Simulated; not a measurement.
# Au(100) slab, 5 layers: phonon inputs changed

Wanted: the effect of changed and faulty phonon settings on Au(100) slab, 5 layers.

Calculated with an electronic-structure code; DFT LDA, scalar-relativistic, plane waves, PAW; PAW set soft_1.

### Step 1. The structure

The cell holds 5 atoms: 5 Au. Cell: a = 2.752 Å, b = 2.752 Å, c = 40.120 Å, α = 90.0°, β = 90.0°, γ = 90.0°. It derives from Au. Vacuum lies along c.

### Step 2. Linear response at the zone centre

The cell comes from relaxations at this level that are not shown. The zone centre comes first: it holds the modes that light can see, as far as symmetry allows. No field response is asked, since the mesh shows no gap.

input.yaml reads:

```yaml
crystal:
  lattice:
    - [1.9457627073, 1.9457627073, 0.0]
    - [-1.9457627073, 1.9457627073, 0.0]
    - [0.0, 0.0, 40.12003088]
  atoms:
    - { symbol: Au, position: [0.0, 0.0, 0.1569837745] }
    - { symbol: Au, position: [0.5, 0.5, 0.2099331493] }
    - { symbol: Au, position: [0.0, 0.0, 0.2637086704] }
    - { symbol: Au, position: [0.5, 0.5, 0.3174841915] }
    - { symbol: Au, position: [0.0, 0.0, 0.3704335663] }
  periodic: [true, true, false]
kpoints:
  mp_grid: { grid: [12, 12, 1] }
hamiltonian:
  xc: lda
  pseudopotentials: { kind: paw, paw: { folder: soft_1 }, xc_functional: pbe }
scf:
  occupations: { method: methfessel_paxton, width: 0.2 }
output:
  eigenvalues: true
phonons:
  method: dfpt
```

Command:

```
$ dft run input.yaml --threads 4 --pin off --max-ram 16384MiB --backend cpu --events-out ev --progress --plain --runs-dir out
```

Numbers of over 12 decimals in the logs are rounded to 6 here.

The program printed:

```text
Warning: crystal.symmetry: narrowed to the stabiliser of the run's FFT grids — unitary ops 16 → 8. A phonons.method: dfpt run fills in the rows of the dynamical matrix that it does not solve by its symmetry operations, which is exact only for operations that map its FFT grids onto themselves: filled in by any other, the frequencies could depend on the order in which like atoms are typed, or, by more than the grids' own error, on where the crystal sits among the grids' points. Excluded: 8 operations. The run can therefore solve more perturbations, solve them on more k-points, or both, and cost more. [rest of the remark cut]
Engine: dft, aarch64-unknown-linux-gnu
Pseudopotentials: kind: paw
Pseudopotential: Au, paw, valence charge 19, recommended cutoff 420 eV (normal), soft_1/Au.paw
Functional definition: SPW92
  exchange = slater_x
  correlation = pw_c
Crystal: 5 atoms, lattice volume = 303.788 Å³
Basis set: ecut = 420 eV, 6043 PW (Γ), exchange–correlation on 40×40×540 points (8 copies of the dense FFT grid, shifted against one another)
Bands: 57, of which v1, the nominal top of the filled ones, is band 48 counted from 1 (47 counted from 0)
Symmetry: 16 space group operations
k-points: 43 of 144 (irreducible under 2 space group operations, time reversal used)
Non-local potential: Au, projectors of the file, l = 0: 3, l = 1: 2, l = 2: 2, l = 3: 1
PAW form: soft (Blöchl's): semilocal exchange-correlation on the pseudo side does not see the compensation charge
PAW frozen core: Au, regenerated for the run's functional, and the local potential with it (the file was generated under x = pbe(κ = 0.804, μ = 0.219515), c = pbe(β = 0.066725))
PAW one-centre angular grid: Au, 590 points (default); XC on 64 Gauss nodes
Initial density: superposition of atomic densities (neutral atoms: chi_scale 0, normalization atom)
Initial wavefunctions: pseudopotential atomic-orbital guess
Functional: x = slater, c = lda
SCF iter   1: F=—  HF=-64332.442778 eV  |F-HF|=—  |Δ(HF+E_count)|=         —  Δρ=4.11e-2  dr2=6.49e0  ethr=3.10e-3  ⟨swp⟩=20.5  Hψ=18946  notcnv=0  defer=8
preconditioner: auto → LDOS  [metal: Δε(μ)=0.057 eV  Ē_g=8.874 eV  σ=0.200 eV  W_gap=0.23  n_scr=28 (ndim 8)  ℏωp=15.8 eV  f_vac=0.697  D(μ)=1.63/eV (n_scr^D=12)  β→1.0]
SCF iter   2: F=—  HF=-64332.570364 eV  |F-HF|=—  |Δ(HF+E_count)|=   1.28e-1  S|Δr|=    0.00e0  Δρ=4.34e-2  dr2=5.45e0  ethr=3.10e-3  ⟨swp⟩=3.8  Hψ=6868  notcnv=0  defer=132
SCF iter   3: F=—  HF=-64330.664353 eV  |F-HF|=—  |Δ(HF+E_count)|=    1.91e0  S|Δr|=    0.00e0  Δρ=2.55e-3  dr2=1.51e-2  ethr=3.10e-3  ⟨swp⟩=3.1  Hψ=6154  notcnv=0  defer=132
SCF iter   4: F=—  HF=-64330.691314 eV  |F-HF|=—  |Δ(HF+E_count)|=   2.70e-2  S|Δr|=    0.00e0  Δρ=2.01e-3  dr2=9.22e-3  ethr=1.59e-5  ⟨swp⟩=3.9  Hψ=6742  notcnv=0  defer=131
SCF iter   5: F=—  HF=-64330.688820 eV  |F-HF|=—  |Δ(HF+E_count)|=   2.49e-3  S|Δr|=    0.00e0  Δρ=9.52e-4  dr2=1.03e-3  ethr=9.71e-6  ⟨swp⟩=3.2  Hψ=4752  notcnv=0  defer=131
SCF iter   6: F=—  HF=-64330.688810 eV  |F-HF|=—  |Δ(HF+E_count)|=   1.03e-5  S|Δr|=    0.00e0  Δρ=4.12e-4  dr2=7.28e-4  ethr=1.08e-6  ⟨swp⟩=3.1  Hψ=5383  notcnv=0  defer=131
SCF iter   7: F=—  HF=-64330.688638 eV  |F-HF|=—  |Δ(HF+E_count)|=   1.72e-4  S|Δr|=    0.00e0  Δρ=2.28e-4  dr2=6.96e-5  ethr=7.67e-7  ⟨swp⟩=2.8  Hψ=4154  notcnv=0  defer=131
SCF iter   8: F=—  HF=-64330.688589 eV  |F-HF|=—  |Δ(HF+E_count)|=   4.89e-5  S|Δr|=    0.00e0  Δρ=3.99e-5  dr2=2.67e-6  ethr=7.33e-8  ⟨swp⟩=3.6  Hψ=5978  notcnv=0  defer=131
SCF iter   9: F=—  HF=-64330.688399 eV  |F-HF|=—  |Δ(HF+E_count)|=   1.90e-4  S|Δr|=    0.00e0  Δρ=2.23e-5  dr2=7.71e-7  ethr=2.82e-9  ⟨swp⟩=3.7  Hψ=6265  notcnv=0  defer=131
SCF iter  10: F=—  HF=-64330.688399 eV  |F-HF|=—  |Δ(HF+E_count)|=   1.88e-7  S|Δr|=    0.00e0  Δρ=8.88e-6  dr2=1.05e-7  ethr=8.12e-10  ⟨swp⟩=3.6  Hψ=5447  notcnv=0  defer=131
SCF iter  11: F=—  HF=-64330.688399 eV  |F-HF|=—  |Δ(HF+E_count)|=   3.13e-8  S|Δr|=    0.00e0  Δρ=2.20e-6  dr2=6.82e-9  ethr=1.10e-10  ⟨swp⟩=3.1  Hψ=5203  notcnv=0  defer=131
SCF iter  12: F=—  HF=-64330.688399 eV  |F-HF|=—  |Δ(HF+E_count)|=  8.00e-11  S|Δr|=    0.00e0  Δρ=2.62e-7  dr2=2.05e-10  ethr=7.18e-12  ⟨swp⟩=3.4  Hψ=5794  notcnv=0  defer=131
SCF iter  13: F=-64330.688399 eV  HF=-64330.688399 eV  |F-HF|=1.16e-9  |Δ(HF+E_count)|=   1.99e-9  S|Δr|=    0.00e0  Δρ=4.12e-8  dr2=2.41e-12  ethr=1.00e-12  ⟨swp⟩=34.2  Hψ=25495  notcnv=0
the search or the solves at the SCF's close seem to have found levels that the self-consistency loop had missed (the run counts 2). By its estimate they hold under 1e-12 electrons; where the run keeps them, the occupations were computed again with them
SCF 1 converged in 13 iterations: F = -64330.688399 eV  dr2 = 2.41e-12
  greatest PAW one-centre occupation: 1.001 electrons in one spin orbital (limit 2), on the Au atom at site 2 (counted from 0), in its partial waves of l = 0
DFPT response loops at Γ: preconditioner auto → none (partly filled bands, converged f_vac=0.696); β = 0.50; Broyden in place of MSR1
SCF converged after 13 iterations
Stability not checked: this state was not tested for a lower state beside it, because cold or Methfessel-Paxton smearing, or corrected tetrahedra, fill the levels in a way that the test cannot read (fill_not_monotonic; see scf.lower_state_search)
Free energy (F): -64330.688399 eV
Harris-Foulkes:  -64330.688399 eV  (|F-HF|=1.16e-9)
Internal energy: -64330.685153 eV  (E = F + TS)
E sigma→0 (E₀):  -64330.687588 eV
Entropy (-TS):   -0.003247 eV (-0.649 meV/atom)
Fermi energy:    -5.542892 eV
--- Per-component energies (eV) ---
  E_band       = -3519.555746
  E_kinetic    = 2894.127645
  E_local      = -709660.531135  (includes V_loc(G=0)·N_el)
  E_nonlocal   = 526.861071
  E_hartree    = 353018.574114
  E_xc         = -1070.869122
  E_vxc        = -1306.664040  (∫ρ·V_xc dr)
  E_paw        = -47239.881439  (= ΣΔE_a)
  E_vpaw       = -2010.505360  (= ΣTr[D̂ρ^β])
  E_aug_tail   = 0.007512  (compensation charges beyond the density's cutoff)
  E_ewald      = 337198.412473
  E_core_change = 2.613730  (= ΣΔE_core)
  E_smearing   = -0.003247  (= −TS)
  E_closure    = -0.000000  (closes the sum)
  Σ components = -64330.688399   (vs F -64330.688399, Δ=0.00e0)
--- Band table (eV; the first three rows and the last of 43) ---
  k-point 0: bands = [... 44 lower, -7.6366, -7.2659, -7.2659, -7.2440, -7.2270, -6.1639, -5.0197, -0.4287 (-0.4351°), ... 5 higher]
  k-point 1: bands = [... 44 lower, -7.4800, -7.4214, -7.3987, -7.3374, -7.2062, -5.7350, -4.4375, -0.3423 (-0.3472°), ... 5 higher]
  k-point 2: bands = [... 44 lower, -7.6205, -7.6153, -7.3922, -7.2648, -6.9140, -4.9286, -3.2415, -0.1509 (-0.1525°), ... 5 higher]
  k-point 42: bands = [... 44 lower, -6.1879, -3.2606, -3.2606, -1.4682, -1.4682, 0.5628, 0.5855, 0.5908, ... 5 higher]
  ° read free of the cell's end (the report's vacuum.weakly_bound_levels)
--- Phonons (Γ-DFPT): 10 representative perturbations + reference, on 43 of 144 k-points (Σ response iterations 51) ---
  ASR residual: 2.587e-4 → 0.000e0 eV/Å²; symmetrization residual: 2.815e-4 eV/Å²
  The last average, over the group as it would stand without the narrowing to the FFT grids, took up to 1.114e-4 eV/Å² of the zone centre's force constants
  ASR residual per site (eV/Å²): 3.81e-5 1.45e-4 1.81e-4 6.90e-5 2.59e-4
  Γ frequencies (cm⁻¹): 0.00 0.00 0.00 15.32 15.32 36.48 36.48 52.29 57.62 57.62 66.82 66.82 96.56 125.68 144.48
  non-analytic LO–TO correction: not included (Born effective charges unavailable; polar crystals: no LO–TO splitting at Γ)
```

Elapsed: 4.8 min, on 4 threads of Arm Neoverse V1, shared host; peak memory 2.1 GiB; 19 min of CPU time.

Reading the cycles: dr2 is the Hartree energy of the density residual (eV), the measure of convergence; HF is the Harris–Foulkes estimate of the energy, which meets the free energy F at convergence.

This step gave:

```yaml
gap_on_the_k_mesh: 0 eV
sum_rule_residual_before_enforcement: 2.59e-4 eV/Å²
point_group: 4/mmm
area_per_atom: 1.514 Å²
highest_optical_mode_at_the_zone_centre_no_lo_to_term: 144.5 cm⁻¹
lowest_optical_zone_centre_mode: 15.32 cm⁻¹
```

Patterns of degenerate modes are one choice out of their space. Modes at Γ:

| mode | frequency (cm⁻¹) | symmetry |
| --- | --- | --- |
| 1 | 0.0 | acoustic |
| 2 | 0.0 | acoustic |
| 3 | 0.0 | acoustic |
| 4 | 15.3 | Eg |
| 5 | 15.3 | Eg |
| 6 | 36.5 | Eu |
| 7 | 36.5 | Eu |
| 8 | 52.3 | A1g |
| 9 | 57.6 | Eg |
| 10 | 57.6 | Eg |
| 11 | 66.8 | Eu |
| 12 | 66.8 | Eu |
| 13 | 96.6 | A2u |
| 14 | 125.7 | A1g |
| 15 | 144.5 | A2u |

Displacements in mode 5 (15.3 cm⁻¹), the largest set to 1:
```
Au1 -1.00  0.87  0.00
Au2 -0.70  0.61  0.00
Au3  0.00  0.00  0.00
Au4  0.70 -0.61  0.00
Au5  1.00 -0.87  0.00
```

Displacements in mode 15 (144.5 cm⁻¹), the largest set to 1:
```
Au1  0.00  0.00  0.32
Au2  0.00  0.00 -0.82
Au3  0.00  0.00  1.00
Au4  0.00  0.00 -0.82
Au5  0.00  0.00  0.32
```

Before it was imposed, the acoustic sum rule was missed by 2.6e-4 eV/Å². Small misses are needed for a sound result but don't prove that mesh and cutoff are converged. The lowest optical mode is real, 15.3 cm⁻¹.

### Step 3. Response at finite wavevector

Stability and thermal properties need the whole zone. Linear response on a 2×2×1 q mesh gives force constants as far as a supercell of that size would.

Edit input.yaml of step 2 so:

```diff
@@ -23 +23,6 @@
   method: dfpt
+  qmesh: [2, 2, 1]
+  temperatures: { t_max: 1000, t_step: 50 }
+  qpath:
+    path: [[0.0, 0.0, 0.0], [0.0, 0.5, 0.0], [0.5, 0.5, 0.0], [0.0, 0.0, 0.0]]
+    npoints: 10
```

The program printed:

```text
[...]
Crystal: 5 atoms, lattice volume = 303.788 Å³
Basis set: ecut = 420 eV, 6043 PW (Γ), exchange–correlation on 40×40×540 points (8 copies of the dense FFT grid, shifted against one another)
Bands: 57, of which v1, the nominal top of the filled ones, is band 48 counted from 1 (47 counted from 0)
Symmetry: 16 space group operations
k-points: 28 of 144 (irreducible under 8 space group operations)
[...]
SCF iter   1: F=—  HF=-64332.440865 eV  |F-HF|=—  |Δ(HF+E_count)|=         —  Δρ=4.11e-2  dr2=6.48e0  ethr=3.10e-3  ⟨swp⟩=19.9  Hψ=12386  notcnv=0  defer=4
[...]
SCF iter  13: F=-64330.688399 eV  HF=-64330.688399 eV  |F-HF|=3.35e-10  |Δ(HF+E_count)|=   1.78e-9  S|Δr|=    0.00e0  Δρ=3.75e-8  dr2=2.64e-12  ethr=1.00e-12  ⟨swp⟩=35.1  Hψ=16661  notcnv=0
[...]
SCF 1 converged in 13 iterations: F = -64330.688399 eV  dr2 = 2.64e-12
[...]
phonons: the bands overlap, so this run is a metal and interpolates without the dipole-dipole term. If the crystal is really an insulator or semiconductor, its LO-TO splitting is missing
NSCF: frozen V_eff on 28 k-points
[...]
DFPT response loops at q = (0, 0, 0) (fractional): preconditioner auto → none (partly filled bands, converged f_vac=0.696); β = 0.50; Broyden in place of MSR1
[...]
SCF converged after 13 iterations
[...]
Free energy (F): -64330.688399 eV
[...]
Internal energy: -64330.685153 eV  (E = F + TS)
E sigma→0 (E₀):  -64330.687588 eV
Entropy (-TS):   -0.003247 eV (-0.649 meV/atom)
Fermi energy:    -5.542892 eV
[...]
--- Band table (eV; the first three rows and the last of 28) ---
  k-point 0: bands = [... 44 lower, -7.6366, -7.2659, -7.2659, -7.2440, -7.2270, -6.1639, -5.0197, -0.4287 (-0.4351°), ... 5 higher]
  k-point 1: bands = [... 44 lower, -7.4800, -7.4214, -7.3987, -7.3374, -7.2062, -5.7350, -4.4375, -0.3423 (-0.3472°), ... 5 higher]
  k-point 2: bands = [... 44 lower, -7.6205, -7.6153, -7.3922, -7.2648, -6.9140, -4.9286, -3.2415, -0.1509 (-0.1525°), ... 5 higher]
  k-point 27: bands = [... 44 lower, -6.1879, -3.2606, -3.2606, -1.4682, -1.4682, 0.5628, 0.5855, 0.5908, ... 5 higher]
  ° read free of the cell's end (the report's vacuum.weakly_bound_levels)
--- Phonons (Γ-DFPT): 10 representative perturbations + reference (Σ response iterations 51) ---
  ASR residual: 2.294e-4 → 0.000e0 eV/Å²; symmetrization residual: 1.257e-4 eV/Å²
[...]
ASR residual per site (eV/Å²): 6.02e-5 1.59e-4 8.92e-5 2.55e-5 2.29e-4
[...]
--- Phonons (arbitrary-q DFPT): 3 irreducible q on the 2×2×1 mesh ---
  q = [0.0000, 0.0000, 0.0000] (star 1, of the zone-centre solve; hermiticity 2.90e-5, symmetrization 1.70e-12, taken by the last average 9.77e-6): -0.00 -0.00 0.00 15.32 15.32 36.49 36.49 52.29 57.62 57.62 66.82 66.82 96.56 125.68 144.48
  q = [0.0000, -0.5000, 0.0000] (star 2, 10 solved perturbations in 615 linear systems a pass and spin channel, the states on 74 of 144 k-point pairs; hermiticity 2.63e-5, symmetrization 5.67e-9, taken by the last average 8.63e-6): 32.34 32.91 43.23 47.66 50.15 68.91 69.05 75.89 79.64 82.03 144.56 149.16 162.70 167.26 169.68
[...]
sum rule: each row above includes the acoustic sum rule's correction from the zone centre's row sums; it moved no ω² by more than (0.56 cm⁻¹)²
  mesh force constants: q→R imaginary residual 7.88e-18; ASR residual 2.294e-4 → 0.000e0 eV/Å²; symmetrization residual 1.776e-15 eV/Å²
  interpolated dispersion: 31 rows × 15 modes
  density of states and harmonic sums: on the 22×22×1 q-mesh, interpolated from the force constants of a 2×2×1 supercell (no non-analytic term)
  largest difference from the sums on the solved wave vectors: F 2.29e-2 eV, S 7.91e-5 and C_V 5.63e-5 eV/K
  zero-point energy: 0.088678 eV/cell   skipped modes (ω ≤ 0): 11, of them read as no rigid motion or as one in doubt: 8 (9.091e-2 modes/cell left out, lowest -15.46 cm⁻¹)   left out of the sums: 6.47e-3 of the cell's modes: C_V's classical limit lies that fraction below 3 k_B per atom; for a crystal, a wire or a layer, F and S can be off by more, and a phonons.interpolated_qmesh denser along its periods is the remedy for the sampling
```

The job ended after 14 min (4 threads; peak memory 2.8 GiB).

Numbers from this step:

```yaml
sum_rule_residual_before_enforcement: 2.29e-4 eV/Å²
lowest_frequency_on_the_path: -15.88 cm⁻¹
highest_frequency_on_the_path_or_at_a_solved_wavevector: 169.7 cm⁻¹
lowest_mode_on_the_q_mesh_acoustic_modes_at_gamma_apart: 15.32 cm⁻¹
```

Frequencies (cm⁻¹) solved at each irreducible wavevector; negative means imaginary. Frequencies by wavevector, by row:

| q in reciprocal lattice units | star | mode 1 | mode 2 | mode 3 | mode 4 | mode 13 | mode 14 | mode 15 |
| --- | --- | --- | --- | --- | --- | --- | --- | --- |
| 0 0 0 | 1 | 0 | 0 | 0 | 15.3 | 96.6 | 125.7 | 144.5 |
| 0 -0.5 0 | 2 | 32.3 | 32.9 | 43.2 | 47.7 | 162.7 | 167.3 | 169.7 |
| -0.5 -0.5 0 | 1 | 73.2 | 77.2 | 79.1 | 81.5 | 157.9 | 168.8 | 168.8 |

Symmetry leaves 3 wavevectors to solve. The lowest mode among them, the acoustic zeros apart, lies at Γ and is real, 15.3 cm⁻¹. Between them the interpolated path dips to 16i cm⁻¹.

[end of part 1 of 2]

[Logs are printed without paths, hosts, clocks, repeated set-up lines and the standing remarks that a program may print on its own settings, such as how far it seeks lower states.]

[Hosts, paths, dates, database ids (printed as entryN), source tags and the programs' standing remarks are cut or masked in the printed files.]
